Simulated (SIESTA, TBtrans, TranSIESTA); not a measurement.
# Green-function transport: Re chain with one bond drawn out by 0.3 Å, first of a series, part 2 of 2

Aim: the trend of the conductance over a series that starts from Re chain with one bond drawn out by 0.3 Å. The current runs along the third cell vector; the first and last atoms are layers of the leads.

SIESTA 5.4.2, TranSIESTA 5.4.2 and TBtrans 5.4.2; LDA, numerical atomic orbitals (DZP), PseudoDojo norm-conserving files converted to PSML; Green functions with half-infinite leads (the session's first sound run).

So far, transmission at the Fermi level: step 4 (transmission at zero bias, case stretch 0.3 Å) 4.95; step 6 (bias 0.5 V) 4.76; step 8 (another cell, case stretch 0.7 Å) 2.59.

## (10) Transmission and current under bias, case stretch 0.7 Å, bias 0.5 V

This step: LDA, numerical atomic orbitals (DZP), PseudoDojo norm-conserving files converted to PSML; open system by non-equilibrium Green functions (TBtrans 5.4.2).

TBT.fdf

```
TS.Voltage 0.5 eV
%block TBT.k
  1 0 0 0.0
  0 1 0 0.0
  0 0 1 0.0
%endblock TBT.k
%block TBT.Contour.line
  from -2.0125 eV to 2.0125 eV
  delta 0.025 eV
  method mid-rule
%endblock TBT.Contour.line
TBT.T.Bulk true
TBT.DOS.Gf true
TBT.T.Eig 3
TBT.Elecs.Eta 0.0001 eV
TBT.DOS.A true
TBT.Current.Orb true
%include DEV.fdf
```

The run is started by

```sh
$ OMP_NUM_THREADS=1 mpirun -n 4 tbtrans TBT.fdf > s1.tbt0.5.out
```

Run time: 2.4 s. Hardware: 4 MPI ranks of Arm Neoverse V2, shared host; peak memory 0.2 GiB.

The current is 96.9 μA for both spins, so I/V is 2.50 G0. TBtrans prints one spin, half of that. By hand: Landauer's sum over the window from -0.25 to 0.25 eV: T at five even points is 2.36, 2.44, 2.51, 2.57, 2.61, Simpson's rule gives a mean of 2.50, and I ≈ 77.48 µS × 2.50 × 0.5 V = 97.0 μA, with sharp Fermi edges.

## (11) Transmission at zero bias, case stretch 1.2 Å

Changed here: stretch 1.2 Å. The self-consistent run for this step, of the same form as before, is left out; it ended after 29 cycles with 0.0043 electron out of balance.

Edit TBT.fdf of step 10 so:

```diff
@@ -1,2 +1,2 @@
-TS.Voltage 0.5 eV
+TS.Voltage 0 eV
 %block TBT.k
```

The run is started by

```sh
$ OMP_NUM_THREADS=1 mpirun -n 4 tbtrans TBT.fdf > s2.tbt0.out
```

Elapsed: 2.4 s, on 4 MPI ranks; peak memory 0.2 GiB.

The conductance is 1.21 G0, 0.24 times that of the case stretch 0.3 Å. The largest eigenchannels at the Fermi level pass 0.91, 0.11 and 0.11; of T(E_F) = 1.21, 0.082 runs in channels that were not listed.

## (12) The open system under bias, case stretch 1.2 Å, bias 0.5 V

This step: LDA, numerical atomic orbitals (DZP), PseudoDojo norm-conserving files converted to PSML; open system by non-equilibrium Green functions (TranSIESTA 5.4.2).

DEV.fdf

```
SystemLabel DEV
NumberOfAtoms 12
NumberOfSpecies 1
%block ChemicalSpeciesLabel
  1 75 Re
%endblock ChemicalSpeciesLabel
LatticeConstant 1.0 Ang
%block LatticeVectors
  9.000000 0.000000 0.000000
  0.000000 9.000000 0.000000
  0.000000 0.000000 28.200000
%endblock LatticeVectors
AtomicCoordinatesFormat Ang
%block AtomicCoordinatesAndAtomicSpecies
  4.500000 4.500000 1.125000 1
  4.500000 4.500000 3.375000 1
  4.500000 4.500000 5.625000 1
  4.500000 4.500000 7.875000 1
  4.500000 4.500000 10.125000 1
  4.500000 4.500000 12.375000 1
  4.500000 4.500000 15.825000 1
  4.500000 4.500000 18.075000 1
  4.500000 4.500000 20.325000 1
  4.500000 4.500000 22.575000 1
  4.500000 4.500000 24.825000 1
  4.500000 4.500000 27.075000 1
%endblock AtomicCoordinatesAndAtomicSpecies
XC.Functional LDA
XC.Authors PW92
PAO.BasisSize DZP
PAO.EnergyShift 0.01 Ry
PAO.SplitNorm 0.15
Mesh.Cutoff 300 Ry
ElectronicTemperature 300 K
Spin non-polarized
MaxSCFIterations 120
SCF.MustConverge true
SCF.DM.Tolerance 0.002
SCF.H.Tolerance 0.03 eV
TS.SCF.DM.Tolerance 0.0001
TS.SCF.H.Tolerance 3.675e-04 Ry
SCF.Mixer.Method Pulay
SCF.Mixer.Weight 0.1
SCF.Mixer.History 4
WriteMullikenPop 1
%block kgrid.MonkhorstPack
  1 0 0 0.0
  0 1 0 0.0
  0 0 6 0.0
%endblock kgrid.MonkhorstPack
%block TS.Elecs
  Left
  Right
%endblock TS.Elecs
%block TS.Elec.Left
  HS ELEC.TSHS
  DM-init bulk
  chemical-potential Left
  semi-inf-direction -A3
  electrode-position 1
  bulk true
  Eta 0.0001 eV
  Out-of-core true
  tbt.Out-of-core false
%endblock TS.Elec.Left
%block TS.Elec.Right
  HS ELEC.TSHS
  DM-init bulk
  chemical-potential Right
  semi-inf-direction +A3
  electrode-position end -1
  bulk true
  Eta 0.0001 eV
  Out-of-core true
  tbt.Out-of-core false
%endblock TS.Elec.Right
%block TS.ChemPots
  Left
  Right
%endblock TS.ChemPots
%block TS.ChemPot.Left
  mu V/2
  contour.eq
    begin
      C-Left
      T-Left
    end
%endblock TS.ChemPot.Left
%block TS.Contour.C-Left
  part circle
  from -110.0 eV + V/2 to -10 kT + V/2
  points 40
  method g-legendre
%endblock TS.Contour.C-Left
%block TS.Contour.T-Left
  part tail
  from prev to inf
  points 10
  method g-fermi
%endblock TS.Contour.T-Left
%block TS.ChemPot.Right
  mu -V/2
  contour.eq
    begin
      C-Right
      T-Right
    end
%endblock TS.ChemPot.Right
%block TS.Contour.C-Right
  part circle
  from -110.0 eV - V/2 to -10 kT - V/2
  points 40
  method g-legendre
%endblock TS.Contour.C-Right
%block TS.Contour.T-Right
  part tail
  from prev to inf
  points 10
  method g-fermi
%endblock TS.Contour.T-Right
TS.Elecs.Neglect.Principal true
TS.Contours.Eq.Pole 2.5 eV
%block TS.Contours.nEq
  neq
%endblock TS.Contours.nEq
%block TS.Contour.nEq.neq
  part line
  from -|V|/2 - 5 kT to |V|/2 + 5 kT
  delta 0.02 eV
  method mid-rule
%endblock TS.Contour.nEq.neq
SaveElectrostaticPotential true
DM.UseSaveDM true
SolutionMethod transiesta
TS.Voltage 0.5 eV
TS.SCF.dQ.Converge false
TS.Contours.nEq.Eta 0.005 eV
```

The run is started by

```sh
$ OMP_NUM_THREADS=1 mpirun -n 4 siesta DEV.fdf > s2.scf0.5.out
```

Wall time 17 s (4 MPI ranks); peak memory 0.93 GiB.

The open region is not held to a fixed charge; it ends 0.0049 electron under neutrality, which is small.

## (13) Transmission and current under bias, case stretch 1.2 Å, bias 0.5 V

This step: LDA, numerical atomic orbitals (DZP), PseudoDojo norm-conserving files converted to PSML; open system by non-equilibrium Green functions (TBtrans 5.4.2).

Edit TBT.fdf of step 11 so:

```diff
@@ -1,2 +1,2 @@
-TS.Voltage 0 eV
+TS.Voltage 0.5 eV
 %block TBT.k
```

The run is started by

```sh
$ OMP_NUM_THREADS=1 mpirun -n 4 tbtrans TBT.fdf > s2.tbt0.5.out
```

Wall time 2.4 s (4 MPI ranks); peak memory 0.2 GiB.

The current is 46.4 μA for both spins, so I/V is 1.20 G0. TBtrans prints one spin, half of that. By hand: Landauer's sum over the window from -0.25 to 0.25 eV: T at five even points is 1.16, 1.18, 1.20, 1.22, 1.23, Simpson's rule gives a mean of 1.20, and I ≈ 77.48 µS × 1.20 × 0.5 V = 46.5 μA, with sharp Fermi edges.

## (14) Transmission at zero bias, case stretch 1.8 Å

Changed here: stretch 1.8 Å. The self-consistent run for this step, of the same form as before, is left out; it ended after 28 cycles with 0.0080 electron out of balance.

Edit TBT.fdf of step 13 so:

```diff
@@ -1,2 +1,2 @@
-TS.Voltage 0.5 eV
+TS.Voltage 0 eV
 %block TBT.k
```

The run is started by

```sh
$ OMP_NUM_THREADS=1 mpirun -n 4 tbtrans TBT.fdf > s3.tbt0.out
```

It took 2.4 s on 4 MPI ranks; peak memory 0.21 GiB.

The conductance is 0.625 G0, 0.13 times that of the case stretch 0.3 Å. The largest eigenchannels at the Fermi level pass 0.60, 0.011 and 0.011.

## (15) The open system under bias, case stretch 1.8 Å, bias 0.5 V

This step: LDA, numerical atomic orbitals (DZP), PseudoDojo norm-conserving files converted to PSML; open system by non-equilibrium Green functions (TranSIESTA 5.4.2).

Edit DEV.fdf of step 12 so:

```diff
@@ -10,3 +10,3 @@
   0.000000 9.000000 0.000000
-  0.000000 0.000000 28.200000
+  0.000000 0.000000 28.800000
 %endblock LatticeVectors
@@ -20,8 +20,8 @@
   4.500000 4.500000 12.375000 1
-  4.500000 4.500000 15.825000 1
-  4.500000 4.500000 18.075000 1
-  4.500000 4.500000 20.325000 1
-  4.500000 4.500000 22.575000 1
-  4.500000 4.500000 24.825000 1
-  4.500000 4.500000 27.075000 1
+  4.500000 4.500000 16.425000 1
+  4.500000 4.500000 18.675000 1
+  4.500000 4.500000 20.925000 1
+  4.500000 4.500000 23.175000 1
+  4.500000 4.500000 25.425000 1
+  4.500000 4.500000 27.675000 1
 %endblock AtomicCoordinatesAndAtomicSpecies
```

The run is started by

```sh
$ OMP_NUM_THREADS=1 mpirun -n 4 siesta DEV.fdf > s3.scf0.5.out
```

Elapsed: 12 s, on 4 MPI ranks; peak memory 0.99 GiB.

The open region is not held to a fixed charge; it ends 0.0084 electron under neutrality, which is small.

## (16) Transmission and current under bias, case stretch 1.8 Å, bias 0.5 V

This step: LDA, numerical atomic orbitals (DZP), PseudoDojo norm-conserving files converted to PSML; open system by non-equilibrium Green functions (TBtrans 5.4.2).

Edit TBT.fdf of step 14 so:

```diff
@@ -1,2 +1,2 @@
-TS.Voltage 0 eV
+TS.Voltage 0.5 eV
 %block TBT.k
```

The run is started by

```sh
$ OMP_NUM_THREADS=1 mpirun -n 4 tbtrans TBT.fdf > s3.tbt0.5.out
```

The job ended after 2.4 s (4 MPI ranks; peak memory 0.21 GiB).

The current is 24.2 μA for both spins, so I/V is 0.625 G0. TBtrans prints one spin, half of that. By hand: Landauer's sum over the window from -0.25 to 0.25 eV: T at five even points is 0.599, 0.613, 0.625, 0.638, 0.650, Simpson's rule gives a mean of 0.625, and I ≈ 77.48 µS × 0.625 × 0.5 V = 24.2 μA, with sharp Fermi edges.

## (17) T(E) at 0 V, case stretch 2.5 Å

Changed here: stretch 2.5 Å. The self-consistent run for this step, of the same form as before, is left out; it ended after 29 cycles with 0.012 electron out of balance.

Edit TBT.fdf of step 16 so:

```diff
@@ -1,2 +1,2 @@
-TS.Voltage 0.5 eV
+TS.Voltage 0 eV
 %block TBT.k
```

The run is started by

```sh
$ OMP_NUM_THREADS=1 mpirun -n 4 tbtrans TBT.fdf > s4.tbt0.out
```

Wall time 2.4 s (4 MPI ranks); peak memory 0.21 GiB.

The conductance is 0.194 G0, 0.039 times that of the case stretch 0.3 Å. At the Fermi level one eigenchannel carries it, with T = 0.19. The thermopower is negative, since T(E) rises through the Fermi level.

## (18) The open system under bias, case stretch 2.5 Å, bias 0.5 V

This step: LDA, numerical atomic orbitals (DZP), PseudoDojo norm-conserving files converted to PSML; open system by non-equilibrium Green functions (TranSIESTA 5.4.2).

Edit DEV.fdf of step 15 so:

```diff
@@ -10,3 +10,3 @@
   0.000000 9.000000 0.000000
-  0.000000 0.000000 28.800000
+  0.000000 0.000000 29.500000
 %endblock LatticeVectors
@@ -20,8 +20,8 @@
   4.500000 4.500000 12.375000 1
-  4.500000 4.500000 16.425000 1
-  4.500000 4.500000 18.675000 1
-  4.500000 4.500000 20.925000 1
-  4.500000 4.500000 23.175000 1
-  4.500000 4.500000 25.425000 1
-  4.500000 4.500000 27.675000 1
+  4.500000 4.500000 17.125000 1
+  4.500000 4.500000 19.375000 1
+  4.500000 4.500000 21.625000 1
+  4.500000 4.500000 23.875000 1
+  4.500000 4.500000 26.125000 1
+  4.500000 4.500000 28.375000 1
 %endblock AtomicCoordinatesAndAtomicSpecies
```

The run is started by

```sh
$ OMP_NUM_THREADS=1 mpirun -n 4 siesta DEV.fdf > s4.scf0.5.out
```

The job ended after 15 s (4 MPI ranks; peak memory 1 GiB).

The open region is not held to a fixed charge; it ends 0.012 electron under neutrality, which is small.

## (19) Transmission and current under bias, case stretch 2.5 Å, bias 0.5 V

This step: LDA, numerical atomic orbitals (DZP), PseudoDojo norm-conserving files converted to PSML; open system by non-equilibrium Green functions (TBtrans 5.4.2).

Edit TBT.fdf of step 17 so:

```diff
@@ -1,2 +1,2 @@
-TS.Voltage 0 eV
+TS.Voltage 0.5 eV
 %block TBT.k
```

The run is started by

```sh
$ OMP_NUM_THREADS=1 mpirun -n 4 tbtrans TBT.fdf > s4.tbt0.5.out
```

The job ended after 2.4 s (4 MPI ranks; peak memory 0.22 GiB).

The current is 7.54 μA for both spins, so I/V is 0.195 G0. TBtrans prints one spin, half of that. By hand: Landauer's sum over the window from -0.25 to 0.25 eV: T at five even points is 0.184, 0.189, 0.195, 0.200, 0.205, Simpson's rule gives a mean of 0.195, and I ≈ 77.48 µS × 0.195 × 0.5 V = 7.54 μA, with sharp Fermi edges.

## (20) Transmission at zero bias, case stretch 3.2 Å

Changed here: stretch 3.2 Å. The self-consistent run for this step, of the same form as before, is left out; it ended after 29 cycles with 0.016 electron out of balance.

Edit TBT.fdf of step 19 so:

```diff
@@ -1,2 +1,2 @@
-TS.Voltage 0.5 eV
+TS.Voltage 0 eV
 %block TBT.k
```

The run is started by

```sh
$ OMP_NUM_THREADS=1 mpirun -n 4 tbtrans TBT.fdf > s5.tbt0.out
```

Run time: 2.4 s. Hardware: 4 MPI ranks; peak memory 0.22 GiB.

The conductance is 0.0295 G0, 0.0060 times that of the case stretch 0.3 Å. At the Fermi level one eigenchannel carries it, with T = 0.029. The thermopower is negative, since T(E) rises through the Fermi level.

## (21) Side by side

Results by setting:

```csv
case,conductance (G₀),thermopower (μV/K)
stretch 0.3 Å,4.944,-0.9266
stretch 0.7 Å,2.590,-1.772
stretch 1.2 Å,1.210,-1.032
stretch 1.8 Å,0.6249,-1.165
stretch 2.5 Å,0.1943,-1.543
stretch 3.2 Å,0.02949,-1.110
```

The runs together. Transmission against energy, zero at the Fermi level:

```csv
energy (eV),stretch 0.3 Å,stretch 0.7 Å,stretch 1.2 Å,stretch 1.8 Å,stretch 2.5 Å,stretch 3.2 Å
-2.0000,2.77,1.36,0.730,0.267,0.0642,0.00728
-1.7500,2.93,1.47,0.811,0.326,0.0824,0.00996
-1.5000,3.07,1.58,0.884,0.387,0.102,0.0132
-1.2500,3.19,1.70,0.949,0.444,0.123,0.0167
-1.0000,3.93,1.95,1.02,0.496,0.142,0.0204
-0.7500,4.24,2.08,1.07,0.537,0.159,0.0236
-0.5000,4.49,2.23,1.12,0.571,0.173,0.0263
-0.2500,4.74,2.41,1.16,0.599,0.184,0.0282
0.0000,4.95,2.59,1.21,0.625,0.194,0.0295
0.2500,5.04,2.68,1.24,0.649,0.205,0.0305
0.5000,4.95,2.58,1.25,0.675,0.216,0.0312
0.7500,4.50,2.38,1.25,0.701,0.230,0.0318
1.0000,3.60,2.27,1.26,0.729,0.244,0.0323
1.2500,3.46,2.24,1.28,0.756,0.257,0.0321
1.5000,3.37,2.21,1.30,0.778,0.267,0.0306
1.7500,3.10,2.16,1.32,0.783,0.261,0.0253
2.0000,2.81,2.16,1.35,0.819,0.275,0.0214
```

## (22) The open system under bias, case stretch 3.2 Å, bias 0.5 V

This step: LDA, numerical atomic orbitals (DZP), PseudoDojo norm-conserving files converted to PSML; open system by non-equilibrium Green functions (TranSIESTA 5.4.2).

Edit DEV.fdf of step 18 so:

```diff
@@ -10,3 +10,3 @@
   0.000000 9.000000 0.000000
-  0.000000 0.000000 29.500000
+  0.000000 0.000000 30.200000
 %endblock LatticeVectors
@@ -20,8 +20,8 @@
   4.500000 4.500000 12.375000 1
-  4.500000 4.500000 17.125000 1
-  4.500000 4.500000 19.375000 1
-  4.500000 4.500000 21.625000 1
-  4.500000 4.500000 23.875000 1
-  4.500000 4.500000 26.125000 1
-  4.500000 4.500000 28.375000 1
+  4.500000 4.500000 17.825000 1
+  4.500000 4.500000 20.075000 1
+  4.500000 4.500000 22.325000 1
+  4.500000 4.500000 24.575000 1
+  4.500000 4.500000 26.825000 1
+  4.500000 4.500000 29.075000 1
 %endblock AtomicCoordinatesAndAtomicSpecies
@@ -48,3 +48,3 @@
   0 1 0 0.0
-  0 0 6 0.0
+  0 0 5 0.0
 %endblock kgrid.MonkhorstPack
```

The run is started by

```sh
$ OMP_NUM_THREADS=1 mpirun -n 4 siesta DEV.fdf > s5.scf0.5.out
```

The job ended after 13 s (4 MPI ranks; peak memory 1 GiB).

The open region is not held to a fixed charge; it ends 0.016 electron under neutrality, which is small.

## (23) Transmission and current under bias, case stretch 3.2 Å, bias 0.5 V

This step: LDA, numerical atomic orbitals (DZP), PseudoDojo norm-conserving files converted to PSML; open system by non-equilibrium Green functions (TBtrans 5.4.2).

Edit TBT.fdf of step 20 so:

```diff
@@ -1,2 +1,2 @@
-TS.Voltage 0 eV
+TS.Voltage 0.5 eV
 %block TBT.k
```

The run is started by

```sh
$ OMP_NUM_THREADS=1 mpirun -n 4 tbtrans TBT.fdf > s5.tbt0.5.out
```

The job ended after 2.5 s (4 MPI ranks; peak memory 0.22 GiB).

The current is 1.14 μA for both spins, so I/V is 0.0293 G0. TBtrans prints one spin, half of that. By hand: Landauer's sum over the window from -0.25 to 0.25 eV: T at five even points is 0.0280, 0.0288, 0.0294, 0.0300, 0.0304, Simpson's rule gives a mean of 0.0294, and I ≈ 77.48 µS × 0.0294 × 0.5 V = 1.14 μA, with sharp Fermi edges.

## (24) The series

This step: conductance over a series of junctions (SIESTA post-processed).

The members are gathered to read the trend.

The conductance by stretch:

```csv
stretch (Å),"conductance (G0 = 2e²/h, a cell)"
0.30,4.94
0.70,2.59
1.20,1.21
1.80,0.625
2.50,0.194
3.20,0.0295
```

The thermopower by stretch:

```csv
stretch (Å),thermopower (μV/K)
0.30,-0.927
0.70,-1.77
1.20,-1.03
1.80,-1.17
2.50,-1.54
3.20,-1.11
```

## (25) Outcome

```
conductance, stretch 0.3 Å : 4.94 G₀
conductance, stretch 3.2 Å : 0.0295 G₀
```

What this shows: The conductance goes from 4.94 to 0.0295 G0 as the stretch goes from 0.3 to 3.2 Å, falling at every step. In the case stretch 0.3 Å the junction passes 82 % of what the lead's channels allow. The geometry stands as built, unrelaxed. No spin polarisation was allowed, although thin structures of Re can carry moments. The gap nears the reach of the confined orbitals, which cut the vacuum tails short, so tunnelling comes out too weak there. The leads are evenly spaced chains of single atoms, an idealisation: real ones can dimerise or buckle, and some carry moments. Spin-orbit coupling is left out. Of the session's 36 records, 14 are not shown: repeated electrode runs and relaxations, cycles of the same form as earlier ones, some side tests of settings, or summaries that rest on unsound runs.

[Logs are printed without paths, hosts, clocks, repeated set-up lines and the standing remarks that a program may print on its own settings, such as how far it seeks lower states.]

[Hosts, paths, dates, database ids (printed as entryN), source tags and the programs' standing remarks are cut or masked in the printed files.]
